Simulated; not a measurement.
# Rb chain started as a strip of triangles: one chain at several levels of theory, part 2 of 3

Aim: how far do the period, the moment and the conductance of the Rb chain started as a strip of triangles depend on the functional, the datasets and spin-orbit coupling, and at what cost?

DFT PBE, plane waves, PAW; relaxation of a chain's period (the session's first sound run).

So far. Step 2 (The relaxed wire, level PBE, cutoff 420 eV): The cell's length comes to 4.752 Å with no moment.

## 3. Bands of the perfect wire, level PBE, k-mesh 1×1×17

This step: DFT PBE, plane waves, PAW; channels and complex bands of a perfect chain.

At the relaxed period the Bloch states of the perfect chain are found at each energy: those that move forward count the open channels, and those that decay describe how a disturbance dies away inside the wire itself. An energy step of 0.035 eV is under the 0.039 eV that the program asks for its thermal average at 300 K.

Contents of input.yaml:

```yaml
crystal:
  lattice:
    - [13.5, 0.0, 0.0]
    - [0.0, 12.0, 0.0]
    - [0.0, 0.0, 4.7521370781]
  atoms:
    - { symbol: Rb, position: [0.341980635, 0.5, 0.0] }
    - { symbol: Rb, position: [0.658019365, 0.5, 0.5] }
kpoints:
  mp_grid: { grid: [1, 1, 17] }
  band_path: { path: ["Γ", Z], npoints: 60 }
scf:
  occupations: { method: fermi_dirac, width: 0.05 }
hamiltonian:
  xc: pbe
output:
  transmission:
    e_range: [-2, 2]
    de: 0.035
    kmesh: [1, 1]
    reduced_basis: true
    leads: [[0, 0]]
  dos: { projected: true, e_range: [-6, 4] }
  write_potential: true
  write_density: true
  volumetric_format: npy
  elf: true
```

The run is started by

```
$ dft run input.yaml --threads 8 --pin off --max-ram 16384MiB --backend cpu --events-out ev --progress --plain --runs-dir out
```

Numbers of over 12 decimals in the logs are rounded to 6 here.

What it wrote:

```text
[...]
Crystal: 2 atoms, lattice volume = 769.846 Å³
Basis set: ecut = 420 eV, 15007 PW (Γ)
Bands: 13, of which v1, the nominal top of the filled ones, is band 9 counted from 1 (8 counted from 0)
Symmetry: 8 space group operations
[...]
k-points: 9 of 17
[...]
SCF iter   1: F=—  HF=-6534.045573 eV  |F-HF|=—  |Δ(HF+E_count)|=         —  Δρ=4.94e-4  dr2=2.20e-2  ethr=1.77e-3  ⟨swp⟩=10.7  Hψ=883  notcnv=0
[...]
SCF iter   7: F=-6534.049816 eV  HF=-6534.049816 eV  |F-HF|=1.51e-8  |Δ(HF+E_count)|=   3.65e-7  Δρ=1.50e-6  dr2=2.60e-8  ethr=5.56e-10  ⟨swp⟩=7.7  Hψ=466  notcnv=0
SCF 1 converged in 7 iterations: F = -6534.049816 eV  dr2 = 2.60e-8
[...]
NSCF: frozen V_eff on 61 k-points
transmission: 6 of 36 steps passed
transmission: 12 of 36 steps passed
[...]
transmission: 36 of 36 steps passed
WARN: The output density's exchange-correlation potential varies sharply where the density is thin. Do not read a vacuum level from v_tot or v_xc, or from such a field of the output density. On a cell that repeats whose density bears no net charge and no dipole along the vacuum's axis use v_es (v_loc + v_h of the components); under efield.dipole_correction with no amplitude use v_es + v_field, which holds any externa [...]
SCF converged after 7 iterations
Free energy (F): -6534.049816 eV
[...]
Internal energy: -6534.028804 eV  (E = F + TS)
E sigma→0 (E₀):  -6534.039310 eV
Entropy (-TS):   -0.021012 eV (-10.506 meV/atom)
Fermi energy:    -1.111446 eV
[...]
--- Band table (eV; the first three rows and the last of 9) ---
  k-point 0: bands = [... 5 lower, -14.4487, -14.4045, -14.3939, -2.1928, -1.2684, -0.2806, -0.2637, 0.4065]
  k-point 1: bands = [... 5 lower, -14.4490, -14.4072, -14.3970, -2.1627, -1.2369, -0.2639, -0.2476, 0.4308]
  k-point 2: bands = [... 5 lower, -14.4500, -14.4149, -14.4057, -2.0733, -1.1437, -0.2146, -0.1998, 0.5035]
  k-point 8: bands = [... 5 lower, -14.4849, -14.4579, -14.4545, -0.5295, -0.1701, 0.3466, 0.5068, 0.6047]
--- Transmission ---
  basis      : 1421 plane waves across, 6 finite elements along
  points     : 1, standing for a mesh of 1 x 1
  filling    : by the input's occupations and mesh, since the crystals that have channels conduct as metals do. If one of these is a semiconductor, that mesh has misplaced its level
  energies   : 115 from -2.000000 to 1.990000 eV about the Fermi level, 0.035000 eV apart; the leads are filled to 0.000000 eV, and channels, transmission and decay are at -0.005000 eV
  crystal 0  : Rb2, at the sites [0, 0], period 4.7521 Å: whole cells are its period
    offset         : up to 0.0000 Å between an atom of the period and one for which it stands
    filled         : 0.6 meV under the level at which it is neutral
    channels       : 2.000000e0 a spin
    conductance    : 9.5545e13 S/m² at 300 K; may be off by some 0.0 % by where its bands' edges are placed, 0.0 % from the distance to neutral
```

It took 81 s on 8 threads of Arm Neoverse V1, shared host; peak memory 2 GiB.

In the SCF lines HF is the Harris–Foulkes energy and dr2 the Hartree energy of the density residual, in eV; the loop may stop once dr2 is under the threshold and the program's other checks hold. Hψ counts applications of the Hamiltonian.

Numbers from this step:

* energy at zero smearing: -6534.0393 eV
* channels at the energy nearest the Fermi level, one spin: 2
* conductance of the lead as this run defines it: 1.998 G₀
* band gap: 0 eV

Open channels of the lead, one spin against energy, zero at the Fermi level:

```tsv
energy (eV)	open channels of the lead, one spin
-1.195	0
-0.985	1
-0.810	1
-0.600	1
-0.390	1
-0.215	1
-0.005	2
0.205	2
0.415	2
0.590	2
0.800	2
1.010	4
1.185	4
1.395	4
1.605	5
1.815	4
```

The slowest values at each energy, most degenerate partners merged, listed up to 1.5 1/Å. The Im kz of the slowest decaying states by energy, zero at the Fermi level:

```tsv
energy (eV)	decay 1 (Å⁻¹)	decay 2 (Å⁻¹)	decay 3 (Å⁻¹)	decay 4 (Å⁻¹)
-2.000	0.412	0.543	0.870	0.946
-1.790	0.365	0.516	0.841	0.915
-1.615	0.320	0.491	0.817	0.889
-1.405	0.251	0.459	0.787	0.856
-1.195	0.150	0.423	0.756	0.819
-0.985	0.381	0.723	0.779	0.786
-0.810	0.342	0.693	0.744	0.756
-0.600	0.284	0.655	0.699	0.718
-0.390	0.209	0.613	0.650	0.679
-0.215	0.105	0.573	0.605	0.646
-0.005	0.520	0.546	0.604	0.679
0.205	0.456	0.477	0.561	0.644
0.415	0.377	0.395	0.514	0.608
0.590	0.290	0.307	0.472	0.576
0.800	0.106	0.134	0.417	0.533
1.010	0.351	0.471	0.476	0.493
1.185	0.285	0.403	0.423	0.454
1.395	0.174	0.295	0.348	0.402
1.605	0.0701	0.251	0.341	0.502
1.815	0.0634	0.0662	0.263	0.436
```

Electronic bands along the path, in eV, zero at the Fermi level:

```tsv
point	band 9	band 10	band 11	band 12	band 13
Γ	-1.08	-0.16	0.83	0.85	1.52
halfway	-0.56	0.38	1.12	1.13	1.84
Z	0.76	0.76	1.57	1.57	1.79
```

The electronic bands as a text plot (rows in eV, shown from -1.1 to 1.5 only):

```
    1.4 |                                       ******      **
    1.3 |                                  ******     ******
    1.2 |                             ******           ***
    1.1 |                        *****              ***   **
    1.0 |               *********                  *        **
    0.9 |*****************                      ***           **
    0.8 |**                                   **                *
    0.7 |                                  ***                 **
    0.6 |                               ***                  **
    0.5 |                            ***                  ***
    0.4 |                          **                   **
    0.2 |                       ***                   **
    0.1 |                  *****                    **
    0.0 |              ****                       **
   -0.1 |       *******                         **
   -0.2 |*******                             ***
   -0.3 |                                  **
   -0.4 |                               ***
   -0.5 |                            ***
   -0.6 |                         ***
   -0.7 |                      ***
   -0.8 |                 *****
   -0.9 |             ****
   -1.0 |*************
         Γ                                                      Z
```

Valence density in the ca plane at fractional y = 0.500, with atoms of Rb within 0.2 Å of it. It is the smooth field of the valence electrons, not physical close to the nuclei.

Ten even steps from '_' (0.0 e/Å³) to '@' (2.0 e/Å³), each cell a mean:
```
____________________________
____________________________
____________________________
____________________________
____________________________
____________________________
________..::==++==..________
________--%%@@%%@@**..______
________--%%@@%%@@**..______
________..--++++==::________
____________________________
____________________________
____________________________
....______________________..
%%**--..______________..++##
##@@##::______________--%%@@
@@%%==..______________::**@@
::::..__________________..::
____________________________
____________________________
____________________________
____________________________
____________________________
____________________________
```
Columns run along c (4.8 Å), rows up along a (13.5 Å). Atoms in or near the plane, at fractional coordinates: Rb at (0.00, 0.34), Rb at (0.50, 0.66).

ELF in the ca plane at fractional y = 0.500, with atoms of Rb within 0.2 Å of it. It is the smooth field of the valence electrons, not physical close to the nuclei.

Ten even steps from '_' (0.00) to '@' (0.86), each cell a mean:
```
____________________________
............................
++++++++++========++++++++++
%%%%##++--::::..::::==++##%%
%%##==..____________..::++%%
##==..__..::====--::____::**
++::__::**%%@@@@@@%%==....--
==....==@@@@**==%%@@%%::..::
==....==@@@@**--##@@##::..::
**--....++%%@@@@@@##--....==
##++::....::------..__..--**
======--::..........::--====
____....--++****++==::..____
**++--....::**##==..__::==**
%%@@@@++....--++::..::##@@@@
..**@@%%::..::==....++@@@@==
##@@@@##::..::==....==%%@@%%
@@%%**::__..==**::__..==##%%
::....__..--##%%++::____....
____....--**%%@@##++::..____
----==++**##%%%%####++==----
============------==========
____________________________
____________________________
```
Columns run along c (4.8 Å), rows up along a (13.5 Å). Atoms in or near the plane, at fractional coordinates: Rb at (0.00, 0.34), Rb at (0.50, 0.66).

Electrostatic potential energy in the ca plane at fractional y = 0.500, with atoms of Rb within 0.2 Å of it. With pseudopotentials it is smooth inside the atoms' cores, unlike the true potential.

Values in eV, 24 rows by 14 columns, each cell a mean:
```
  1   1   1   1   1   1   1   1   1   1   1   1   1   1
  1   1   1   1   1   1   1   1   1   1   1   1   1   1
  1   1   1   1   1   1   1   1   1   1   1   1   1   1
  1   1   1   1   0   0   0   0   0   0   1   1   1   1
  1   1   0   0   0  -1  -1  -1  -1   0   0   0   1   1
  1   0   0  -1  -2  -3  -4  -4  -4  -2  -1   0   0   0
  0   0  -1  -3  -6 -13 -25 -30 -20 -10  -4  -2  -1   0
  0   0  -2  -5 -16 -49 -73 -74 -67 -33  -9  -3  -1   0
  0   0  -2  -5 -16 -51 -74 -75 -68 -34  -9  -3  -1   0
  1   0  -1  -2  -7 -15 -29 -34 -23 -11  -4  -2   0   0
  1   1   0   0  -2  -3  -4  -4  -4  -2  -1   0   0   1
  1   1   1   0   0   0   0   0   0   0   0   0   1   1
 -1  -1   0   0   0   1   1   1   1   1   0   0  -1  -1
 -9  -7  -4  -2  -1   0   1   1   1   0  -1  -3  -5  -8
-55 -41 -18  -6  -2   0   0   0   0  -1  -3 -10 -26 -50
-75 -73 -40 -10  -3  -1   0   0   0  -2  -5 -18 -58 -75
-66 -53 -24  -8  -3  -1   0   0   0  -1  -4 -12 -36 -61
-14 -10  -6  -3  -1   0   0   0   0  -1  -2  -4  -8 -12
 -2  -2  -1  -1   0   0   1   1   0   0   0  -1  -2  -2
  0   0   0   0   0   1   1   1   1   1   0   0   0   0
  0   0   1   1   1   1   1   1   1   1   1   1   1   0
  1   1   1   1   1   1   1   1   1   1   1   1   1   1
  1   1   1   1   1   1   1   1   1   1   1   1   1   1
  1   1   1   1   1   1   1   1   1   1   1   1   1   1
```
Columns run along c (4.8 Å; values clipped at the 3rd and 97th percentile), rows up along a (13.5 Å). Atoms in or near the plane, at fractional coordinates: Rb at (0.00, 0.34), Rb at (0.50, 0.66).

By hand: the program gives 9.5545 × 10^13 S/m² over the cell's cross-section of 162.00 Å² = 1.620 × 10^-18 m², so one cell conducts 1.548 × 10^-4 S. Divided by G0 = 2e²/h = 7.748 × 10^-5 S this is 2.00 G0, a resistance of 6.46 kΩ.

At the computed energy nearest the Fermi level there are 2 channels a spin, and the thermal average gives 2.00 G₀.

## 4. Relaxing the period

This step: DFT LDA, plane waves, PAW; relaxation of a chain's period.

The relaxation is repeated under another functional. LDA has no gradient terms and tends to overbind, so it marks the short end of the likely bond lengths.

Contents of input.yaml:

```yaml
crystal:
  lattice:
    - [13.5, 0.0, 0.0]
    - [0.0, 12.0, 0.0]
    - [0.0, 0.0, 4.3054]
  atoms:
    - { symbol: Rb, position: [0.363762963, 0.5, 0.0], spin: 0.5 }
    - { symbol: Rb, position: [0.636237037, 0.5, 0.5], spin: 0.5 }
magnetization:
  spin_polarized: true
kpoints:
  mp_grid: { grid: [1, 1, 19] }
scf:
  occupations: { method: fermi_dirac, width: 0.05 }
hamiltonian:
  xc: lda
relax:
  cell: { fix: [a, b, alpha, beta, gamma] }
  max_steps: 60
```

What it wrote:

```text
[...]
Crystal: 2 atoms, lattice volume = 697.475 Å³
Basis set: ecut = 420 eV, 13647 PW (Γ)
Bands: 14, of which v1, the nominal top of the filled ones, is band 9 counted from 1 (8 counted from 0)
Symmetry: 8 space group operations
[...]
k-points: 10 of 19
[...]
Starting moments: Σ|m| = 1 μB on 2 of 2 sites
[...]
0.000000      -0.016459       0.000000
        0.000000       0.000000       0.003884
  P = ⅓ Tr σ = 0.0011 GPa (0.011 kbar)
--- Relaxed structure (5 steps of the walk, 5 accepted, 1 SCFs on fresh bases) ---
[...]
cell:  # Å, volume = 717.3481 Å³
    - [13.5, 0.0, 0.0]
    - [0.0, 12.0, 0.0]
    - [0.0, 0.0, 4.428075]
  atoms:
    - { symbol: Rb, position: [0.345881, 0.5, 0.0] }
    - { symbol: Rb, position: [0.654119, 0.5, 0.5] }
[key lines of the parts left out:]
SCF converged after 5 iterations
Magnetization: 0.0000 μB (9.0000 up, 9.0000 down)
Free energy (F): -6340.748717 eV
Fermi energy:    -1.207132 eV
```

It took 12 s on 8 threads; peak memory 0.97 GiB.

Step by step:

```tsv
step	energy less that of the first step (eV)	largest force component (eV/Å)	pressure (GPa)	volume (Å³)
1	0.0000	0.1883	0.10	697.47
2	-0.0125	0.1566	0.09	699.67
3	-0.0462	0.0332	0.02	711.88
4	-0.0485	0.0080	0.01	715.78
5	-0.0487	0.0001	0.00	717.35
6*	-0.0488	0.0001	0.00	717.35
```

Relaxation steps marked * repeat the geometry before them on a plane-wave basis chosen anew for their cell, so energy and pressure can jump there.

The run keeps the 8 symmetry operations that it works with, so distortions that break them were not tested.

```tsv
cell as run	before	after	change
c (Å)	4.305	4.428	+2.8 %
```

The atoms that moved most (Å, along periodic axes as changes of fractional coordinates times the final cell, across vacuum about the mean position):

```tsv
atom	dx	dy	dz	length
Rb1	-0.241	0.000	0.000	0.241
Rb2	0.241	0.000	0.000	0.241
```

The relaxed structure:

```cif
data_structure
_symmetry_space_group_name_H-M 'P 1'
_symmetry_Int_Tables_number 1
_cell_length_a 13.5000
_cell_length_b 12.0000
_cell_length_c 4.4281
_cell_angle_alpha 90.000
_cell_angle_beta 90.000
_cell_angle_gamma 90.000
_cell_volume 717.35
loop_
_atom_site_label
_atom_site_type_symbol
_atom_site_fract_x
_atom_site_fract_y
_atom_site_fract_z
_atom_site_occupancy
Rb1 Rb 0.34588 0.50000 0.00000 1
Rb2 Rb 0.65412 0.50000 0.50000 1
```

The cell's length comes to 4.428 Å, -6.8 % against the first run, with no moment.

The cell grew by 2.8 % in its periodic edges. From the first step to the last the energy fell by 0.049 eV, across changes of basis, and the largest move was 0.24 Å (Rb1 and 1 other atom alike).

## 5. The wire at its relaxed period, level LDA, k-mesh 1×1×19

This step: DFT LDA, plane waves, PAW; channels and complex bands of a perfect chain.

The channels are counted again under LDA, at the period that it gave.

Contents of input.yaml:

```yaml
crystal:
  lattice:
    - [13.5, 0.0, 0.0]
    - [0.0, 12.0, 0.0]
    - [0.0, 0.0, 4.4280749549]
  atoms:
    - { symbol: Rb, position: [0.345880924, 0.5, 0.0] }
    - { symbol: Rb, position: [0.654119076, 0.5, 0.5] }
kpoints:
  mp_grid: { grid: [1, 1, 19] }
  band_path: { path: ["Γ", Z], npoints: 60 }
scf:
  occupations: { method: fermi_dirac, width: 0.05 }
hamiltonian:
  xc: lda
output:
  transmission:
    e_range: [-2, 2]
    de: 0.035
    kmesh: [1, 1]
    reduced_basis: true
    leads: [[0, 0]]
  dos: { projected: true, e_range: [-6, 4] }
```

What it wrote:

```text
[...]
Crystal: 2 atoms, lattice volume = 717.348 Å³
Basis set: ecut = 420 eV, 14027 PW (Γ)
Bands: 13, of which v1, the nominal top of the filled ones, is band 9 counted from 1 (8 counted from 0)
Symmetry: 8 space group operations
[...]
k-points: 10 of 19
[...]
k-point 9: bands = [... 5 lower, -14.4979, -14.4795, -14.4738, -0.4838, -0.1539, 0.4329, 0.5007, 0.5278]
--- Transmission ---
  basis      : 1421 plane waves across, 6 finite elements along
  points     : 1, standing for a mesh of 1 x 1
[...]
crystal 0  : Rb2, at the sites [0, 0], period 4.4281 Å: whole cells are its period
[...]
filled         : 14.2 meV over the level at which it is neutral
    channels       : 2.000000e0 a spin
[...]
[key lines of the parts left out:]
SCF converged after 7 iterations
Free energy (F): -6340.748717 eV
Fermi energy:    -1.207176 eV
```

Wall time 75 s (8 threads); peak memory 1.9 GiB.

At the computed energy nearest the Fermi level there are 2 channels a spin, and the thermal average gives 2.00 G₀.

## 6. Relaxation of atoms and period

This step: DFT PBEsol, plane waves, PAW; relaxation of a chain's period.

The relaxation is repeated under another functional. PBEsol weakens PBE's gradient terms and usually lands between LDA and PBE.

Contents of input.yaml:

```yaml
crystal:
  lattice:
    - [13.5, 0.0, 0.0]
    - [0.0, 12.0, 0.0]
    - [0.0, 0.0, 4.3054]
  atoms:
    - { symbol: Rb, position: [0.363762963, 0.5, 0.0], spin: 0.5 }
    - { symbol: Rb, position: [0.636237037, 0.5, 0.5], spin: 0.5 }
magnetization:
  spin_polarized: true
kpoints:
  mp_grid: { grid: [1, 1, 19] }
scf:
  occupations: { method: fermi_dirac, width: 0.05 }
hamiltonian:
  xc: pbesol
relax:
  cell: { fix: [a, b, alpha, beta, gamma] }
  max_steps: 60
```

What it wrote:

```text
[...]
Crystal: 2 atoms, lattice volume = 697.475 Å³
Basis set: ecut = 420 eV, 13647 PW (Γ), exchange–correlation on 192×162×60 points (8 copies of the dense FFT grid, shifted against one another)
Bands: 14, of which v1, the nominal top of the filled ones, is band 9 counted from 1 (8 counted from 0)
Symmetry: 8 space group operations
[...]
0.000000      -0.016396       0.000000
        0.000000       0.000000      -0.001559
  P = ⅓ Tr σ = -0.0017 GPa (-0.017 kbar)
--- Relaxed structure (9 steps of the walk, 9 accepted, 1 SCFs on fresh bases) ---
[...]
cell:  # Å, volume = 756.9625 Å³
    - [13.5, 0.0, 0.0]
    - [0.0, 12.0, 0.0]
    - [0.0, 0.0, 4.672608]
  atoms:
    - { symbol: Rb, position: [0.344467, 0.5, 0.0] }
    - { symbol: Rb, position: [0.655533, 0.5, 0.5] }
[key lines of the parts left out:]
SCF converged after 6 iterations
Magnetization: -0.0000 μB (9.0000 up, 9.0000 down)
Free energy (F): -6433.251862 eV
Fermi energy:    -1.099900 eV
```

Run time: 28 s. Hardware: 8 threads; peak memory 1.1 GiB; 3.4 min of CPU time.

Relaxation path:

```tsv
step	energy less that of the first step (eV)	largest force component (eV/Å)	pressure (GPa)	volume (Å³)
1	0.0000	0.2520	0.16	697.47
2	-0.0248	0.2052	0.14	701.68
3	-0.0908	0.0423	0.04	725.80
4	-0.0977	0.0060	0.02	736.44
5	-0.0989	0.0078	0.00	742.88
6	-0.0992	0.0104	0.00	745.89
7	-0.0996	0.0105	0.00	751.39
8	-0.0999	0.0059	0.00	755.81
9	-0.1000	0.0010	0.00	756.96
10*	-0.1001	0.0010	0.00	756.96
```

Relaxation steps marked * repeat the geometry before them on a plane-wave basis chosen anew for their cell, so energy and pressure can jump there.

The run keeps the 8 symmetry operations that it works with, so distortions that break them were not tested.

```tsv
cell as run	before	after	change
c (Å)	4.305	4.673	+8.5 %
```

The atoms that moved most (Å, along periodic axes as changes of fractional coordinates times the final cell, across vacuum about the mean position):

```tsv
atom	dx	dy	dz	length
Rb1	-0.260	0.000	0.000	0.260
Rb2	0.260	0.000	0.000	0.260
```

Final coordinates:

```xyz
2
Lattice="13.5000 0.0000 0.0000 0.0000 12.0000 0.0000 0.0000 0.0000 4.6726" Properties=species:S:1:pos:R:3
Rb    4.6503    6.0000    0.0000
Rb    8.8497    6.0000    2.3363
```

The cell's length comes to 4.673 Å, -1.7 % against the first run, with no moment.

The cell grew by 8.5 % in its periodic edges. First to last step the energy falls by 0.100 eV, across changes of basis; the largest move, 0.26 Å, is that of Rb1 and 1 other atom alike.

[end of part 2 of 3]

[Logs are printed without paths, hosts, clocks, repeated set-up lines and the standing remarks that a program may print on its own settings, such as how far it seeks lower states.]

[Hosts, paths, dates, database ids (printed as entryN), source tags and the programs' standing remarks are cut or masked in the printed files.]
